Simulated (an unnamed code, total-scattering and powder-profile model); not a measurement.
# A powder scan of AsH2

Simulated profile: kinematic lines, pseudo-Voigt shape with a Gaussian part from the instrument and a Lorentzian part 0.9λ/(D cos θ) + 4ε tan θ from the sample; no absorption or asymmetry.

Set-up: Cu Kα1+Kα2 X-rays, λ = 1.5406 Å (Kα1); 5° to 150° in steps of 0.02°; instrument width H² = U tan²θ + V tan θ + W with U = 0.0298, V = -0.00112, W = 0.00874 deg²; strongest peak 100000 counts, Poisson noise, background 5 % of it at low angle. The phase is pure AsH2. The structure is made up (other elements in a known structure type) and was relaxed with DFT (PBE) in that symmetry; it need not be stable. Peaks picked from the smoothed scan:

| 2θ (°) | height | FWHM (°) |
| --- | --- | --- |
| 32.147 | 100.0 | 0.148 |
| 37.285 | 42.3 | 0.163 |
| 53.743 | 25.3 | 0.216 |
| 64.010 | 23.5 | 0.163 |
| 64.180 | 12.1 | 0.049 |
| 67.223 | 6.4 | 0.162 |
| 67.406 | 3.2 | 0.062 |
| 79.462 | 2.5 | 0.184 |
| 88.302 | 6.8 | 0.197 |
| 88.570 | 3.3 | 0.112 |
| 91.223 | 5.8 | 0.203 |
| 91.516 | 2.9 | 0.122 |
| 103.045 | 4.0 | 0.245 |
| 103.414 | 2.0 | 0.145 |
| 112.260 | 4.4 | 0.275 |
| 112.686 | 2.2 | 0.167 |
| 129.331 | 1.2 | 0.415 |
| 141.946 | 4.6 | 0.502 |
| 142.797 | 2.2 | 0.370 |
| 146.967 | 2.7 | 0.569 |
| 147.974 | 1.4 | 0.428 |

Picked widths are read at half the prominence, so those of peaks with close neighbours or at the end of the range are artefacts. Some picked peaks are Kα2 partners.

**Task.** Index the well-separated peaks and refine the cell.

On cubic axes (1/d² = (h² + k² + l²)/a²) the peaks free of neighbours at other d are 32.147° = 111, 37.285° = 200, 53.743° = 220, 64.010° = 311, 67.223° = 222, 79.462° = 400, 88.302° = 331, 91.223° = 420, 103.045° = 422, 112.260° = 511+333, 129.331° = 440, 141.946° = 531, 146.967° = 442+600. Least squares on the picked positions gives a = 4.8207 Å, r.m.s. 0.0091° in 2θ. The other picked peaks are weak, overlap or lie at the end of the range, and are left out of the fit.

The simulation used a = 4.8205 Å in Fm-3m, with an ideal sample; 13 lines above 0.2 % of the strongest lie in the range and 21 maxima were picked. The fitted edges miss the true ones by up to 0.0002 Å.

All indices obey h, k, l all odd or all even, so the lattice is face-centred (F). The space group sets no further condition on zones or rows. Absences alone leave F23, Fm-3, F432, F-43m and Fm-3m; intensities must choose among them.

The run (unnamed code, cell relaxation, PBE, AsH2, 3 atoms, k-mesh 10×10×10, cutoff 420 eV) took 2.3 s on 4 threads of Arm Neoverse V1, shared host.

[A formula made up here can match a known compound.]
